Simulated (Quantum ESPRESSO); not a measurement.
# Carriers in Na3SF (invented, antiperovskite type), part 3 of 6

Aim: where do the bands of Na3SF (invented, antiperovskite type) have their extrema, how heavy are electrons and holes, and what Seebeck coefficient follows?

Quantum ESPRESSO 7.5; DFT PBEsol, scalar-relativistic, plane waves, GBRV ultrasoft pseudopotentials.

So far, gap on the ground-state mesh (eV): step 2 (a first look on a coarse mesh) 1.97; step 3 (relaxing cell and atoms, occupations fixed, SCF threshold …) 2.64. The relaxed cell has a = 5.143 Å (conventional setting).

### 4. Ground state

The self-consistent density of the unstrained cell, on which its band runs build.

The input, scf.in:

```
&control
   calculation = 'scf'
   prefix = 'x'
   outdir = './tmp'
   pseudo_dir = './pseudo'
   tprnfor = .true.
   tstress = .true.
/
&system
   ibrav = 0
   nat = 5
   ntyp = 3
   ecutwfc = 45.0
   ecutrho = 270.0
   occupations = 'fixed'
   nbnd = 22
/
&electrons
   conv_thr = 1.0d-12
   mixing_beta = 0.7
   electron_maxstep = 100
/
ATOMIC_SPECIES
 F      18.9984  F.upf
 S      32.0600  S.upf
 Na     22.9898  Na.upf
CELL_PARAMETERS angstrom
     5.143499775    0.000000000    0.000000000
     0.000000000    5.143499775    0.000000000
     0.000000000    0.000000000    5.143499775
ATOMIC_POSITIONS crystal
 F      0.000000000   0.000000000   0.000000000
 S      0.500000000   0.500000000   0.500000000
 Na     0.500000000   0.500000000   0.000000000
 Na     0.500000000   0.000000000   0.500000000
 Na     0.000000000   0.500000000   0.500000000
K_POINTS automatic
 4 4 4 0 0 0
```

On the command line:

```console
$ OMP_NUM_THREADS=1 mpirun -n 4 pw.x -nk 4 -in scf.in > scf.out
```

What it wrote:

```text
[banner, memory and clock lines left out]
Program PWSCF v.7.5

     Message from routine setup:
     using ibrav=0 with symmetry is DISCOURAGED, use correct ibrav instead

     G-vector sticks info

     bravais-lattice index     =            0
     lattice parameter (alat)  =       9.7198  a.u.
     unit-cell volume          =     918.2750 (a.u.)^3
     number of atoms/cell      =            5
     number of atomic types    =            3
     number of electrons       =        40.00
     number of Kohn-Sham states=           22
     kinetic-energy cutoff     =      45.0000  Ry
     charge density cutoff     =     270.0000  Ry
     scf convergence threshold =      1.0E-12
     mixing beta               =       0.7000
     number of iterations used =            8  plain     mixing
     Exchange-correlation= SLA  PW   PSX  PSC
                           (   1   4  10   8   0   0   0)

     celldm(1)=   9.719806  celldm(2)=   0.000000  celldm(3)=   0.000000
     celldm(4)=   0.000000  celldm(5)=   0.000000  celldm(6)=   0.000000

     crystal axes: (cart. coord. in units of alat)
               a(1) = (   1.000000   0.000000   0.000000 )
               a(2) = (   0.000000   1.000000   0.000000 )
               a(3) = (   0.000000   0.000000   1.000000 )

     reciprocal axes: (cart. coord. in units 2 pi/alat)
               b(1) = (  1.000000  0.000000  0.000000 )
               b(2) = (  0.000000  1.000000  0.000000 )
               b(3) = (  0.000000  0.000000  1.000000 )

     PseudoPot. # 1 for F  read from file:
     ./pseudo/F.upf
     Pseudo is Ultrasoft, Zval =  7.0
     Using radial grid of  799 points,  4 beta functions with:
                l(1) =   0
                l(2) =   0
                l(3) =   1
                l(4) =   1
     Q(r) pseudized with  8 coefficients,  rinner =    0.950   0.950   0.950

     PseudoPot. # 2 for S  read from file:
     ./pseudo/S.upf
     Pseudo is Ultrasoft + core correction, Zval =  6.0
     Using radial grid of  907 points,  6 beta functions with:
                l(1) =   0
                l(2) =   0
                l(3) =   1
                l(4) =   1
                l(5) =   2
                l(6) =   2
     Q(r) pseudized with  8 coefficients,  rinner =    1.300   1.300   1.300
                                                       1.300   1.300

     PseudoPot. # 3 for Na read from file:
     ./pseudo/Na.upf
     Pseudo is Ultrasoft, Zval =  9.0
     Using radial grid of  819 points,  5 beta functions with:
                l(1) =   0
                l(2) =   0
                l(3) =   1
                l(4) =   1
                l(5) =   2
     Q(r) pseudized with  8 coefficients,  rinner =    1.250   1.250   1.250
                                                       1.250   1.250

     atomic species   valence    mass     pseudopotential
     F                 7.00    18.99840     F ( 1.00)
     S                 6.00    32.06000     S ( 1.00)
     Na                9.00    22.98980     Na( 1.00)

     48 Sym. Ops., with inversion, found

   Cartesian axes

     site n.     atom                  positions (alat units)
         1        F      tau(   1) = (   0.0000000   0.0000000   0.0000000  )
         2        S      tau(   2) = (   0.5000000   0.5000000   0.5000000  )
         3        Na     tau(   3) = (   0.5000000   0.5000000   0.0000000  )
         4        Na     tau(   4) = (   0.5000000   0.0000000   0.5000000  )
         5        Na     tau(   5) = (   0.0000000   0.5000000   0.5000000  )

     number of k points=    10
                       cart. coord. in units 2pi/alat
        k(    1) = (   0.0000000   0.0000000   0.0000000), wk =   0.0312500
        k(    2) = (   0.0000000   0.0000000   0.2500000), wk =   0.1875000
        k(    3) = (   0.0000000   0.0000000  -0.5000000), wk =   0.0937500
        k(    4) = (   0.0000000   0.2500000   0.2500000), wk =   0.3750000
        k(    5) = (   0.0000000   0.2500000  -0.5000000), wk =   0.3750000
        k(    6) = (   0.0000000  -0.5000000  -0.5000000), wk =   0.0937500
        k(    7) = (   0.2500000   0.2500000   0.2500000), wk =   0.2500000
        k(    8) = (   0.2500000   0.2500000  -0.5000000), wk =   0.3750000
        k(    9) = (   0.2500000  -0.5000000  -0.5000000), wk =   0.1875000
        k(   10) = (  -0.5000000  -0.5000000  -0.5000000), wk =   0.0312500

     Dense  grid:    68891 G-vectors     FFT dimensions: (  54,  54,  54)

     Smooth grid:    37529 G-vectors     FFT dimensions: (  45,  45,  45)

     Initial potential from superposition of free atoms

     starting charge      39.9807, renormalised to      40.0000
     Starting wfcs are   23 randomized atomic wfcs

     per-process dynamical memory:    51.7 Mb

     Self-consistent Calculation

     iteration #  1     ecut=    45.00 Ry     beta= 0.70
     Davidson diagonalization with overlap
     ethr =  1.00E-02,  avg # of iterations =  2.7

     total energy              =    -358.01049878 Ry
     estimated scf accuracy    <       0.70374454 Ry

     iteration #  2     ecut=    45.00 Ry     beta= 0.70
     Davidson diagonalization with overlap
     ethr =  1.76E-03,  avg # of iterations =  4.5

     total energy              =    -357.84789438 Ry
     estimated scf accuracy    <       1.98273928 Ry

     iteration #  3     ecut=    45.00 Ry     beta= 0.70
     Davidson diagonalization with overlap
     ethr =  1.76E-03,  avg # of iterations =  3.0

     total energy              =    -358.30641029 Ry
     estimated scf accuracy    <       0.19995274 Ry

     iteration #  4     ecut=    45.00 Ry     beta= 0.70
     Davidson diagonalization with overlap
     ethr =  5.00E-04,  avg # of iterations =  2.0

     total energy              =    -358.30937979 Ry
     estimated scf accuracy    <       0.03842479 Ry

     iteration #  5     ecut=    45.00 Ry     beta= 0.70
     Davidson diagonalization with overlap
     ethr =  9.61E-05,  avg # of iterations =  3.2

     total energy              =    -358.31937908 Ry
     estimated scf accuracy    <       0.00713727 Ry

     iteration #  6     ecut=    45.00 Ry     beta= 0.70
     Davidson diagonalization with overlap
     ethr =  1.78E-05,  avg # of iterations =  2.5

     total energy              =    -358.32081927 Ry
     estimated scf accuracy    <       0.00013629 Ry

     iteration #  7     ecut=    45.00 Ry     beta= 0.70
     Davidson diagonalization with overlap
     ethr =  3.41E-07,  avg # of iterations =  5.2

     total energy              =    -358.32084542 Ry
     estimated scf accuracy    <       0.00001862 Ry

     iteration #  8     ecut=    45.00 Ry     beta= 0.70
     Davidson diagonalization with overlap
     ethr =  4.66E-08,  avg # of iterations =  3.2

     total energy              =    -358.32085040 Ry
     estimated scf accuracy    <       0.00000122 Ry

     iteration #  9     ecut=    45.00 Ry     beta= 0.70
     Davidson diagonalization with overlap
     ethr =  3.05E-09,  avg # of iterations =  3.2

     total energy              =    -358.32085064 Ry
     estimated scf accuracy    <       0.00000021 Ry

     iteration # 10     ecut=    45.00 Ry     beta= 0.70
     Davidson diagonalization with overlap
     ethr =  5.20E-10,  avg # of iterations =  3.2

     total energy              =    -358.32085071 Ry
     estimated scf accuracy    <       0.00000005 Ry

     iteration # 11     ecut=    45.00 Ry     beta= 0.70
     Davidson diagonalization with overlap
     ethr =  1.23E-10,  avg # of iterations =  2.1

     total energy              =    -358.32085072 Ry
     estimated scf accuracy    <          2.7E-09 Ry

     iteration # 12     ecut=    45.00 Ry     beta= 0.70
     Davidson diagonalization with overlap
     ethr =  6.85E-12,  avg # of iterations =  3.9

     total energy              =    -358.32085072 Ry
     estimated scf accuracy    <          1.7E-09 Ry

     iteration # 13     ecut=    45.00 Ry     beta= 0.70
     Davidson diagonalization with overlap
     ethr =  4.24E-12,  avg # of iterations =  2.4

     total energy              =    -358.32085072 Ry
     estimated scf accuracy    <          7.3E-12 Ry

     iteration # 14     ecut=    45.00 Ry     beta= 0.70
     Davidson diagonalization with overlap
     ethr =  1.00E-13,  avg # of iterations =  4.5

     total energy              =    -358.32085072 Ry
     estimated scf accuracy    <          5.7E-11 Ry

     iteration # 15     ecut=    45.00 Ry     beta= 0.70
     Davidson diagonalization with overlap
     ethr =  1.00E-13,  avg # of iterations =  2.0

     total energy              =    -358.32085072 Ry
     estimated scf accuracy    <          1.5E-11 Ry

     iteration # 16     ecut=    45.00 Ry     beta= 0.70
     Davidson diagonalization with overlap
     ethr =  1.00E-13,  avg # of iterations =  2.0

     End of self-consistent calculation

          k = 0.0000 0.0000 0.0000 (  4697 PWs)   bands (ev):

   -50.4049 -50.4018 -50.4018 -22.5273 -22.5273 -22.5273 -22.5172 -22.5172
   -22.5172 -22.4531 -22.4531 -22.4531 -18.8319 -10.3191  -0.8717  -0.8717
    -0.8717  -0.4093  -0.4093  -0.4093   2.2281   5.8432

          k = 0.0000 0.0000 0.2500 (  4713 PWs)   bands (ev):

   -50.4045 -50.4022 -50.4018 -22.5253 -22.5253 -22.5253 -22.5180 -22.5180
   -22.5174 -22.4577 -22.4541 -22.4541 -18.8314 -10.2790  -1.0757  -0.8005
    -0.8005  -0.6507  -0.4720  -0.4720   2.8924   5.5857

          k = 0.0000 0.0000-0.5000 (  4700 PWs)   bands (ev):

   -50.4038 -50.4028 -50.4018 -22.5230 -22.5224 -22.5224 -22.5198 -22.5198
   -22.5175 -22.4626 -22.4553 -22.4553 -18.8310 -10.2382  -1.3231  -0.7714
    -0.6399  -0.6399  -0.6241  -0.6241   4.0006   4.5577

          k = 0.0000 0.2500 0.2500 (  4689 PWs)   bands (ev):

   -50.4041 -50.4023 -50.4020 -22.5286 -22.5236 -22.5220 -22.5204 -22.5185
   -22.5130 -22.4704 -22.4553 -22.4460 -18.8311 -10.2390  -1.1482  -1.0454
    -0.7455  -0.6646  -0.5121  -0.4596   3.4059   5.5416

          k = 0.0000 0.2500-0.5000 (  4670 PWs)   bands (ev):

   -50.4035 -50.4028 -50.4021 -22.5297 -22.5215 -22.5211 -22.5202 -22.5197
   -22.5105 -22.4782 -22.4565 -22.4430 -18.8307 -10.1982  -1.3675  -1.1414
    -0.6250  -0.6175  -0.5579  -0.5279   4.4232   4.5171

          k = 0.0000-0.5000-0.5000 (  4684 PWs)   bands (ev):

   -50.4028 -50.4028 -50.4028 -22.5334 -22.5202 -22.5202 -22.5197 -22.5197
   -22.5068 -22.4875 -22.4578 -22.4374 -18.8303 -10.1573  -1.4085  -1.4085
    -0.6110  -0.6098  -0.4915  -0.4915   4.2164   5.4569

          k = 0.2500 0.2500 0.2500 (  4695 PWs)   bands (ev):

   -50.4038 -50.4023 -50.4023 -22.5298 -22.5264 -22.5264 -22.5147 -22.5147
   -22.5120 -22.4834 -22.4465 -22.4465 -18.8307 -10.1991  -1.1038  -1.0556
    -1.0556  -0.5650  -0.5394  -0.5394   3.8460   5.7435

          k = 0.2500 0.2500-0.5000 (  4676 PWs)   bands (ev):

   -50.4033 -50.4028 -50.4023 -22.5302 -22.5287 -22.5275 -22.5139 -22.5113
   -22.5100 -22.4924 -22.4470 -22.4418 -18.8304 -10.1584  -1.3330  -1.1311
    -0.9080  -0.6745  -0.5440  -0.5153   4.5596   4.9837

          k = 0.2500-0.5000-0.5000 (  4692 PWs)   bands (ev):

   -50.4028 -50.4028 -50.4028 -22.5334 -22.5294 -22.5294 -22.5106 -22.5106
   -22.5068 -22.5022 -22.4453 -22.4374 -18.8301 -10.1180  -1.3035  -1.3035
    -0.8964  -0.6697  -0.5854  -0.5854   4.5734   5.4038

          k =-0.5000-0.5000-0.5000 (  4680 PWs)   bands (ev):

   -50.4028 -50.4028 -50.4028 -22.5333 -22.5333 -22.5333 -22.5123 -22.5068
   -22.5068 -22.5068 -22.4374 -22.4374 -18.8299 -10.0778  -1.1527  -1.1527
    -1.1527  -0.7255  -0.7255  -0.7255   5.0601   5.0601

     highest occupied, lowest unoccupied level (ev):    -0.4093    2.2281

!    total energy              =    -358.32085072 Ry
     estimated scf accuracy    <          1.1E-13 Ry

     The total energy is the sum of the following terms:
     one-electron contribution =    -298.01483952 Ry
     hartree contribution      =     157.35721086 Ry
     xc contribution           =     -60.00813295 Ry
     ewald contribution        =    -157.65508911 Ry

     convergence has been achieved in  16 iterations

     Forces acting on atoms (cartesian axes, Ry/au):

     atom    1 type  1   force =     0.00000000    0.00000000    0.00000000
     atom    2 type  2   force =     0.00000000    0.00000000    0.00000000
     atom    3 type  3   force =     0.00000000    0.00000000    0.00000000
     atom    4 type  3   force =     0.00000000    0.00000000    0.00000000
     atom    5 type  3   force =     0.00000000    0.00000000    0.00000000

     Total force =     0.000000     Total SCF correction =     0.000000

     Computing stress (Cartesian axis) and pressure

          total   stress  (Ry/bohr**3)                   (kbar)     P=       -0.26
  -0.00000180   0.00000000   0.00000000           -0.26        0.00        0.00
   0.00000000  -0.00000180   0.00000000            0.00       -0.26        0.00
   0.00000000   0.00000000  -0.00000180            0.00        0.00       -0.26

     XML data file, charge density, pseudopotentials, collected wavefunctions
```

Elapsed: 12 s, on 4 MPI ranks of Arm Neoverse V2, shared host; peak memory 0.16 GiB.

This step gave:

| Quantity | Value |
| --- | --- |
| pressure | -0.02600 GPa |

At this level the gap is 2.64 eV on the k-mesh of the self-consistent run, which can miss the band edges.

(Part 3 of 6 ends here.)

[Launcher and loader lines and one remark on files are left out of these logs.]

[Logs are printed without paths, hosts, clocks, repeated set-up lines and the standing remarks that a program may print on its own settings, such as how far it seeks lower states.]

[Hosts, paths, dates, database ids (printed as entryN), source tags and the programs' standing remarks are cut or masked in the printed files.]
